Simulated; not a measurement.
## Quasiparticle gap of TeMoS (1T monolayer (Janus))

Aim: the quasiparticle gap of TeMoS (1T monolayer (Janus)), starting from PBE.

Method: PBE, then G0W0 on it, plane waves, PAW.

## Step 1: Starting point

The cell holds 3 atoms: 1 Mo, 1 S and 1 Te. Cell: a = 3.321 Å, b = 3.321 Å, c = 30.200 Å, α = 90.0°, β = 90.0°, γ = 120.0°. Vacuum lies along c.

The structure was relaxed with PBE. The runs that relaxed it are not among those shown. Spin-orbit coupling is left out unless a step names it. The Coulomb interaction is cut off across the vacuum.

## Step 2: Bands along the symmetry lines

Levels along a band path and on the mesh show where this functional puts the band edges.

This step: DFT, PBE, plane waves, PAW; PAW set soft_1.

File input.yaml:

```yaml
crystal:
  lattice:
    - [3.3210968775, 0.0, 0.0]
    - [-1.6605484387, 2.8761542643, 0.0]
    - [0.0, 0.0, 30.2]
  atoms:
    - { symbol: Mo, position: [0.0, 0.0, 0.5091389458] }
    - { symbol: S, position: [0.3333333333, 0.6666666667, 0.557704859] }
    - { symbol: Te, position: [0.6666666667, 0.3333333333, 0.442295141] }
  periodic: [true, true, false]
kpoints:
  mp_grid: { grid: [6, 6, 1] }
  band_path:
    path:
      - [0, 0, 0]
      - [0.5, 0, 0]
      - [0.3333333333333, 0.3333333333333, 0]
      - [0, 0, 0]
    npoints: 10
hamiltonian:
  xc: pbe
  pseudopotentials: { kind: paw, paw: { folder: soft_1 } }
scf:
  occupations: { method: fermi_dirac, width: 0.02 }
  n_extra_bands: 5
output:
  eigenvalues: true
  write_density: true
  write_potential: true
  elf: true
  volumetric_format: npy
```

Run with:

```bash
$ dft run input.yaml --threads 4 --pin off --max-ram 17510MiB --backend cpu --events-out ev --progress --plain --runs-dir out
```

Numbers of over 12 decimals in the logs are rounded to 6 here.

The log of the run:

```text
scf.n_extra_bands = 5 over 18 filled bands (N_el = 36.0): the run solves 23 bands
Engine: dft, aarch64-unknown-linux-gnu
Pseudopotentials: kind: paw
Pseudopotential: Mo, paw, valence charge 14, recommended cutoff 420 eV (normal), soft_1/Mo.paw
Pseudopotential: S, paw, valence charge 6, recommended cutoff 420 eV (normal), soft_1/S.paw
Pseudopotential: Te, paw, valence charge 16, recommended cutoff 420 eV (normal), soft_1/Te.paw
Functional definition: PBE
  parameter kappa = 0.804
  parameter beta = 0.066725
  exchange = pbe_x(kappa = kappa, mu = beta*pi^2/3)
  correlation = pbe_c(beta = beta)
Crystal: 3 atoms, lattice volume = 288.470 Å³
Basis set: ecut = 420 eV, 5741 PW (Γ)
Bands: 23, of which v1, the nominal top of the filled ones, is band 18 counted from 1 (17 counted from 0)
Symmetry: 6 space group operations
Space group: P3m1 (ITA 156), of the structure as read, at distance tolerance 6.6e-5 Å
k-points: 7 of 36 (time reversal used)
Non-local potential: Mo, projectors of the file, l = 0: 3, l = 1: 2, l = 2: 2, l = 3: 1
Non-local potential: S, projectors of the file, l = 0: 2, l = 1: 2, l = 2: 1
Non-local potential: Te, projectors of the file, l = 0: 2, l = 1: 2, l = 2: 2, l = 3: 1
PAW form: soft (Blöchl's): semilocal exchange-correlation on the pseudo side does not see the compensation charge
PAW one-centre angular grid: Mo, 590 points (default); XC on 64 Gauss nodes
PAW one-centre angular grid: S, 110 points (default); XC on 64 Gauss nodes
PAW one-centre angular grid: Te, 590 points (default); XC on 64 Gauss nodes
Initial density: superposition of atomic densities (neutral atoms: chi_scale 0, normalization atom)
Initial wavefunctions: pseudopotential atomic-orbital guess
Functional: x = pbe(κ = 0.804, μ = 0.219515), c = pbe(β = 0.066725)
SCF iter   1: F=—  HF=-12840.384529 eV  |F-HF|=—  |Δ(HF+E_count)|=         —  Δρ=3.11e-2  dr2=5.70e0  ethr=3.10e-3  ⟨swp⟩=17.6  Hψ=1542  notcnv=0
preconditioner: auto → Resta (q_TF=auto, 1.929 Å⁻¹)  ε∞=2.2  [insulator: Δε(μ)=0.283 eV  Ē_g=8.483 eV  σ=0.020 eV  W_gap=1.00  n_scr=18 (ndim 8)  ℏωp=9.3 eV  f_vac=0.746  D(μ)=0.02/eV (n_scr^D=0)  ε∞_Penn≈2.2  vacuum switching on, ρ_ref=5.2e-3 e/Å³]
SCF iter   2: F=—  HF=-12840.272165 eV  |F-HF|=—  |Δ(HF+E_count)|=   1.12e-1  Δρ=2.58e-2  dr2=1.31e1  ethr=3.10e-3  ⟨swp⟩=5.0  Hψ=522  notcnv=0  defer=1  recentre
preconditioner: auto → LDOS  [insulator: Δε(μ)=0.298 eV  Ē_g=7.526 eV  σ=0.020 eV  W_gap=0.65  n_scr=18 (ndim 8)  ℏωp=9.3 eV  f_vac=0.748  D(μ)=2.29/eV (n_scr^D=10)  ε∞_Penn≈2.5  β→1.0]
SCF iter   3: F=—  HF=-12839.448079 eV  |F-HF|=—  |Δ(HF+E_count)|=   8.24e-1  Δρ=1.51e-2  dr2=1.21e0  ethr=3.10e-3  ⟨swp⟩=5.1  Hψ=446  notcnv=0  defer=1
SCF iter   4: F=—  HF=-12839.237670 eV  |F-HF|=—  |Δ(HF+E_count)|=   2.10e-1  Δρ=1.86e-3  dr2=3.70e-2  ethr=3.10e-3  ⟨swp⟩=3.1  Hψ=312  notcnv=0  defer=2
SCF iter   5: F=—  HF=-12839.234098 eV  |F-HF|=—  |Δ(HF+E_count)|=   3.57e-3  Δρ=6.51e-4  dr2=4.57e-3  ethr=1.03e-4  ⟨swp⟩=4.7  Hψ=390  notcnv=0  defer=2
SCF iter   6: F=—  HF=-12839.234062 eV  |F-HF|=—  |Δ(HF+E_count)|=   3.56e-5  Δρ=2.49e-4  dr2=1.63e-4  ethr=1.27e-5  ⟨swp⟩=3.1  Hψ=300  notcnv=0  defer=2
SCF iter   7: F=—  HF=-12839.234116 eV  |F-HF|=—  |Δ(HF+E_count)|=   5.37e-5  Δρ=8.61e-5  dr2=4.62e-5  ethr=4.53e-7  ⟨swp⟩=3.4  Hψ=384  notcnv=0  defer=2
SCF iter   8: F=—  HF=-12839.234103 eV  |F-HF|=—  |Δ(HF+E_count)|=   1.28e-5  Δρ=1.76e-5  dr2=2.50e-6  ethr=1.28e-7  ⟨swp⟩=2.9  Hψ=221  notcnv=0  defer=2
SCF iter   9: F=—  HF=-12839.234103 eV  |F-HF|=—  |Δ(HF+E_count)|=   1.39e-7  Δρ=1.06e-5  dr2=3.92e-7  ethr=6.95e-9  ⟨swp⟩=3.7  Hψ=352  notcnv=0  defer=2
SCF iter  10: F=-12839.234103 eV  HF=-12839.234103 eV  |F-HF|=5.89e-8  |Δ(HF+E_count)|=   2.67e-8  Δρ=3.09e-6  dr2=6.78e-8  ethr=2.78e-10  ⟨swp⟩=9.6  Hψ=610  notcnv=0
SCF 1 converged in 10 iterations: F = -12839.234103 eV  dr2 = 6.78e-8
  greatest PAW one-centre occupation: 0.999 electrons in one spin orbital (limit 2), on the Mo atom at site 0 (counted from 0), in its partial waves of l = 0
NSCF: frozen V_eff on 31 k-points
WARN: The output density's exchange-correlation potential varies sharply where the density is thin. Do not read a vacuum level from v_tot or v_xc, or from such a field of the output density. On a cell that repeats whose density bears no net charge and no dipole along the vacuum's axis use v_es (v_loc + v_h of the components); under efield.dipole_correction with no amplitude use v_es + v_field, which holds any externa [...]
SCF converged after 10 iterations
Free energy (F): -12839.234103 eV
Harris-Foulkes:  -12839.234103 eV  (|F-HF|=5.89e-8)
Internal energy: -12839.234102 eV  (E = F + TS)
E sigma→0 (E₀):  -12839.234103 eV
Entropy (-TS):   -0.000001 eV (-0.000 meV/atom)
Fermi energy:    -4.563187 eV
--- Per-component energies (eV) ---
  E_band       = -973.140840
  E_kinetic    = 699.433600
  E_local      = -75242.612937  (includes V_loc(G=0)·N_el)
  E_nonlocal   = 249.492852
  E_hartree    = 37144.743060
  E_xc         = -387.064689
  E_vxc        = -403.669078  (∫ρ·V_xc dr)
  E_paw        = -8491.707447  (= ΣΔE_a)
  E_vpaw       = -565.239726  (= ΣTr[D̂ρ^β])
  E_aug_tail   = 0.000132  (compensation charges beyond the density's cutoff)
  E_ewald      = 33188.481328
  E_smearing   = -0.000001  (= −TS)
  E_closure    = -0.000000  (closes the sum)
  Σ components = -12839.234103   (vs F -12839.234103, Δ=0.00e0)
--- Band table (eV; the first three rows and the last of 7) ---
  k-point 0: bands = [... 14 lower, -8.0068, -5.3325, -5.3325, -5.1394, -3.4349, -3.4349, -1.4284, -0.8899, ... 1 higher]
  k-point 1: bands = [... 14 lower, -7.3997, -6.5651, -5.6591, -5.3111, -3.9332, -3.2484, -2.2728, -1.3315, ... 1 higher]
  k-point 2: bands = [... 14 lower, -8.0171, -7.5090, -6.0032, -5.5570, -4.1063, -3.5285, -1.7540, -1.4536, ... 1 higher]
  k-point 6: bands = [... 14 lower, -8.3686, -8.1113, -7.9172, -4.7811, -4.1631, -3.9355, -1.8022, -1.4507, ... 1 higher]
```

It took 4.2 s on 4 threads of Arm Neoverse V1, shared host; peak memory 0.53 GiB; 16 s of CPU time.

This step gave:

| Property | Result |
| --- | --- |
| filled bands | 18 |
| gap | 0.2741 eV |
| valence top at | K |
| conduction bottom at | k = (0.267, 0.267, 0.000) |
| least direct gap | 0.4300 eV |
| cell height | 30.2 Å |
| thickness between outer atoms | 3.485 Å |
| ionisation potential (top face) | 5.439 eV |
| electron affinity (top face) | 5.165 eV |

Over mesh and path the gap is 0.274 eV, from k = (0.333, 0.333, 0.000) to k = (0.267, 0.267, 0.000). The least direct gap found is 0.430 eV, at k = (0.267, 0.267, 0.000). The program's warnings for this run: xc potential rough in thin density.

The electronic bands at the labelled points (eV, zero at the top of the highest nominally filled band):

```csv
point,band 15,band 16,band 17,band 18,band 19,band 20,band 21,band 22
Γ,-3.23,-0.55,-0.55,-0.36,1.35,1.35,3.35,3.89
halfway,-3.13,-2.39,-0.92,-0.87,0.51,1.42,2.59,3.34
M,-3.40,-2.70,-1.39,-0.58,1.21,1.34,3.19,3.31
halfway,-3.71,-2.94,-2.55,-0.41,0.90,1.33,2.51,3.40
K,-3.59,-3.33,-3.14,0.00,0.62,0.85,2.98,3.33
halfway,-3.13,-2.33,-1.89,-0.56,0.46,1.32,2.30,3.14
Γ,-3.23,-0.55,-0.55,-0.36,1.35,1.35,3.35,3.89
```

Valence density in the ca plane at fractional y = 0.000, with atoms of Mo within 0.2 Å of it. It is the smooth field of the valence electrons, not physical close to the nuclei.

Values in e/Å³, 5 rows by 16 columns, each cell a mean:
```
0.0 0.0 0.0 0.0 0.0 0.0 0.1 0.2 1.7 4.1 0.4 0.1 0.0 0.0 0.0 0.0
0.0 0.0 0.0 0.0 0.0 0.0 0.2 0.4 0.4 0.6 0.4 0.1 0.0 0.0 0.0 0.0
0.0 0.0 0.0 0.0 0.0 0.0 0.3 0.5 0.2 0.2 0.5 0.2 0.0 0.0 0.0 0.0
0.0 0.0 0.0 0.0 0.0 0.0 0.2 0.3 0.5 1.2 0.4 0.1 0.0 0.0 0.0 0.0
0.0 0.0 0.0 0.0 0.0 0.0 0.1 0.2 2.2 5.2 0.4 0.0 0.0 0.0 0.0 0.0
```
Columns run along c (16.0 Å, from fractional 0.21 to 0.74 of the cell), rows up along a (3.3 Å). Atoms in or near the plane, at fractional coordinates: Mo at (0.51, 0.00).

Electrostatic potential energy in the ca plane at fractional y = 0.000, with atoms of Mo within 0.2 Å of it. With pseudopotentials it is smooth inside the atoms' cores, unlike the true potential.

Values in eV, 5 rows by 16 columns, each cell a mean:
```
 -1  -1  -1  -1  -1  -1  -3  -5 -28 -45 -10   0   1   1   1   1
 -1  -1  -1  -1  -1  -1  -7 -12  -9 -15  -7  -2   0   1   1   1
 -1  -1  -1  -1  -1  -1 -10 -19  -5  -5  -8  -4   0   1   1   1
 -1  -1  -1  -1  -1  -1  -5  -9 -14 -25  -6  -1   0   1   1   1
 -1  -1  -1  -1  -1  -1  -2  -4 -31 -47 -11   0   1   1   1   1
```
Columns run along c (16.0 Å, from fractional 0.21 to 0.74 of the cell; values clipped at the 3rd and 97th percentile), rows up along a (3.3 Å). Atoms in or near the plane, at fractional coordinates: Mo at (0.51, 0.00).

## Step 3: G0W0 on the 6×6×1 mesh

G0W0 replaces the xc potential by a self-energy built once from the orbitals of the start. Levels are corrected in the window of bands that the input names, at points of the mesh.

This step: G0W0 on PBE, plane waves, PAW; PAW set soft_1.

input.yaml, the sections that differ from step 2:

```yaml
kpoints:
  mp_grid: { grid: [6, 6, 1] }
scf:
  occupations: { method: fixed }
  convergence: { dr2_threshold: 1.0e-10 }
gw:
  n_empty_bands: 559
  ecut_chi: 90.0
  qp_bands: [v2, c2]
  qp_kpoints: band_edges
  screening: { model: contour_deformation }
# crystal, hamiltonian: as in step 2
# output: removed
```

The log of the run:

```text
[...]
Crystal: 3 atoms, lattice volume = 288.470 Å³
Basis set: ecut = 420 eV, 5741 PW (Γ)
Bands: 22, of which v1, the nominal top of the filled ones, is band 18 counted from 1 (17 counted from 0)
Symmetry: 6 space group operations
[...]
k-points: 7 of 36 (time reversal used)
[...]
SCF iter   1: F=—  HF=-12840.383894 eV  |F-HF|=—  |Δ(HF+E_count)|=         —  Δρ=3.11e-2  dr2=5.69e0  ethr=3.10e-3  ⟨swp⟩=7.6  Hψ=932  notcnv=0  defer=14
[...]
SCF iter  16: F=-12839.234103 eV  HF=-12839.234103 eV  |F-HF|=2.91e-11  |Δ(HF+E_count)|=  3.64e-12  Δρ=3.84e-8  dr2=2.45e-11  ethr=1.00e-12  ⟨swp⟩=2.3  Hψ=382  notcnv=0
SCF 1 converged in 16 iterations: F = -12839.234103 eV  dr2 = 2.45e-11
[...]
NSCF: frozen V_eff on 7 k-points
G₀W₀ screening: q 1/7
[... further progress lines ...]
SCF converged after 16 iterations
Free energy (F): -12839.234103 eV
[...]
Internal energy: -12839.234103 eV  (E = F + TS)
E sigma→0 (E₀):  -12839.234103 eV
Fermi energy:    -4.780925 eV
[...]
--- Band table (eV; the first three rows and the last of 7) ---
  k-point 0: bands = [... 14 lower, -8.0067, -5.3323, -5.3323, -5.1393, -3.4348, -3.4348, -1.4283, -0.8898]
  k-point 1: bands = [... 14 lower, -7.3996, -6.5650, -5.6590, -5.3111, -3.9330, -3.2483, -2.2728, -1.3314]
  k-point 2: bands = [... 14 lower, -8.0170, -7.5089, -6.0031, -5.5569, -4.1062, -3.5284, -1.7539, -1.4535]
  k-point 6: bands = [... 14 lower, -8.3686, -8.1113, -7.9170, -4.7809, -4.1629, -3.9354, -1.8021, -1.4506]
--- G₀W₀: contour deformation, 8 samples at zero and on the imaginary axis and 2 off it, 36 q-points, 559 empty bands' worth ---
  eigenvalues of the whole cell's RPA ε∞ on this k-mesh (on a slab, of 1 + 4πα/V) = 1.1874, 11.5633, 11.5633; static W/v taken at q = 0 is 0.288692
  gw.qp_kpoints: band_edges: 7 of 7 stored k-points solved, in 1 pass; an edge of the gap read off the rows below is read off those points alone
  `?` marks the rows in doubt; gw_qp.tsv's column doubts and the gw_qp event give each row's grounds
    ik  band        ε_KS         Σx   Σc(E_QP)       V_xc       Z   E_QP_lin       E_QP  E_QP is
     0    17     -5.3323   -20.0360     0.5194   -19.7422  0.6169    -5.1112    -5.1067  root
     0    18     -5.1393   -17.5367     0.5409   -17.0242  0.6310    -5.1109    -5.1108  root
     0    19     -3.4348   -13.6771    -3.0812   -16.9369  0.6449    -3.2525    -3.2562  root
     0    20     -3.4348   -13.6771    -3.0812   -16.9369  0.6449    -3.2525    -3.2562  root
     1    17     -5.6590   -19.1731     0.6897   -18.6374  0.6107    -5.5083    -5.5049  root
     1    18     -5.3111   -18.4921     0.7600   -17.8012  0.6248    -5.2425    -5.2420  root
     1    19     -3.9330   -13.6420    -3.1450   -16.9724  0.6372    -3.7429    -3.7476  root
     1    20     -3.2483   -14.1736    -3.4637   -17.8326  0.6233    -3.0492    -3.0531  root
     2    17     -6.0031   -18.4644     1.3819   -17.1462  0.5960    -5.9400    -5.9394  root ?
     2    18     -5.5569   -17.7622     0.7211   -17.0392  0.6379    -5.5588    -5.5587  root
     2    19     -4.1062   -14.1963    -3.7879   -18.2928  0.6288    -3.7824    -3.7976  root
     2    20     -3.5284   -15.2153    -3.9860   -19.4958  0.6121    -3.2227    -3.2339  root
     3    17     -6.1691   -18.5023     1.6330   -16.9127  0.6026    -6.1257    -6.1256  root
     3    18     -5.3623   -16.5799     0.9657   -15.4668  0.6552    -5.5121    -5.5096  root
     3    19     -3.5683   -16.6804    -4.7261   -21.8174  0.5823    -3.1281    -3.1574  root ?
     3    20     -3.4378   -14.3684    -4.5844   -19.2561  0.5928    -3.1242    -3.1344  root ?
     4    17     -6.6708   -17.4831     1.5956   -15.7680  0.6641    -6.7926    -6.7903  root
     4    18     -5.3382   -18.1090     0.3860   -17.8182  0.6251    -5.2439    -5.2430  root
     4    19     -4.3231   -14.7729    -3.1187   -18.1678  0.6349    -4.0375    -4.0470  root
     4    20     -3.4600   -14.3103    -4.0355   -18.5941  0.5898    -3.2090    -3.2116  root ?
     5    17     -7.3350   -17.5254     2.3403   -14.9627  0.6378    -7.5628    -7.5574  root
     5    18     -5.1749   -17.3248     0.2133   -17.1582  0.6353    -5.1285    -5.1283  root
     5    19     -4.2012   -14.9505    -3.3530   -18.6072  0.6279    -3.8841    -3.8976  root
     5    20     -3.2858   -15.9790    -4.9109   -21.2497  0.5661    -2.9194    -2.9260  root ?
     6    17     -7.9170   -17.7131     2.1021   -15.4539  0.6344    -8.0751    -8.0742  root
     6    18     -4.7809   -16.7565    -0.7251   -17.6074  0.6353    -4.6562    -4.6551  root
     6    19     -4.1629   -15.7322    -2.9558   -18.9862  0.6278    -3.8525    -3.8648  root
     6    20     -3.9354   -15.4997    -4.1611   -20.0323  0.6111    -3.5421    -3.5639  root
```

Run time: 7.6 min. Hardware: 4 threads; peak memory 5.7 GiB.

Numbers from this step:

```yaml
bands_summed: 577
plane_waves_in_the_screening_matrix: 593
q_points_in_the_mesh: 36
g0w0_gap_over_the_corrected_points: 0.6081 eV
k_of_the_valence_top: 0.3333, 0.3333, 0
k_of_the_conduction_bottom: 0.1667, 0.1667, 0
starting_gap_on_the_mesh: 0.4578 eV
z_at_the_valence_top: 0.6353
z_at_the_conduction_bottom: 0.6349
least_direct_g0w0_gap_over_the_corrected_points: 0.7903 eV
```

Over all 7 irreducible mesh points the G0W0 gap is 0.608 eV, from k = (0.333, 0.333, 0.000) to k = (0.167, 0.167, 0.000). The PBE gap of this run on the mesh is 0.458 eV. The two states that bound the G0W0 gap lie that far apart at the start, so the correction of the gap is 0.608 − 0.458 = +0.150 eV. The start of this run differs from the step before in occupations. The program marks 5 of the 28 corrected levels as in doubt (Z under floor), neither edge state among them.

Labels follow the order of the start: v1 is the top filled band, c1 the lowest empty one; levels that stay degenerate share a row, the window can cut a multiplet, doubted levels are not marked in this list, bands outside the window were not corrected, and the list may be a part of the corrected levels. The levels before and after the correction (eV, zero at the valence-band top of each column):

```csv
,conduction bottom,valence top
Kohn-Sham,0.46,0.00
G0W0,0.61,0.00
```

```csv
,level,occupation,energy (eV)
Kohn-Sham,(0.167 0.167 0) v2,2,-1.890
Kohn-Sham,(0.167 0.167 0) v1,2,-0.557
Kohn-Sham,(0.167 0.167 0) c1,0,0.458
Kohn-Sham,(0.167 0.167 0) c2,0,1.321
Kohn-Sham,(0.333 0.333 0) v2,2,-3.136
Kohn-Sham,(0.333 0.333 0) v1,2,0.000
Kohn-Sham,(0.333 0.333 0) c1,0,0.618
Kohn-Sham,(0.333 0.333 0) c2,0,0.846
G0W0,(0.167 0.167 0) v2,2,-2.135
G0W0,(0.167 0.167 0) v1,2,-0.588
G0W0,(0.167 0.167 0) c1,0,0.608
G0W0,(0.167 0.167 0) c2,0,1.443
G0W0,(0.333 0.333 0) v2,2,-3.419
G0W0,(0.333 0.333 0) v1,2,0.000
G0W0,(0.333 0.333 0) c1,0,0.790
G0W0,(0.333 0.333 0) c2,0,1.091
```

The parts of the quasiparticle energy for the two states that bound the G0W0 gap, in eV on the run's own scale (QP = start + Σx + Σc − Vxc, with Σc at the quasiparticle energy):

```csv
edge,k,band,start,Σx,Σc,Vxc,Z,QP
valence top,"(0.333, 0.333, 0.000)",18,−4.781,−16.756,−0.725,−17.607,0.635,−4.655
conduction bottom,"(0.167, 0.167, 0.000)",19,−4.323,−14.773,−3.119,−18.168,0.635,−4.047
```

(Part 1 of 2 ends here.)

[Paths, hosts, dates, memory and timing lines, banners, echoed tables and standing remarks are left out of the program output.]

[Logs are printed without paths, hosts, clocks, repeated set-up lines and the standing remarks that a program may print on its own settings, such as how far it seeks lower states.]

[Runs of the session that timed out or met a known fault of the program may be left out.]

[Cells called generated may have been cut or substituted from an entry of the Crystallography Open Database or the Materials Project.]

[Hosts, paths, dates, database ids (printed as entryN), source tags and the programs' standing remarks are cut or masked in the printed files.]
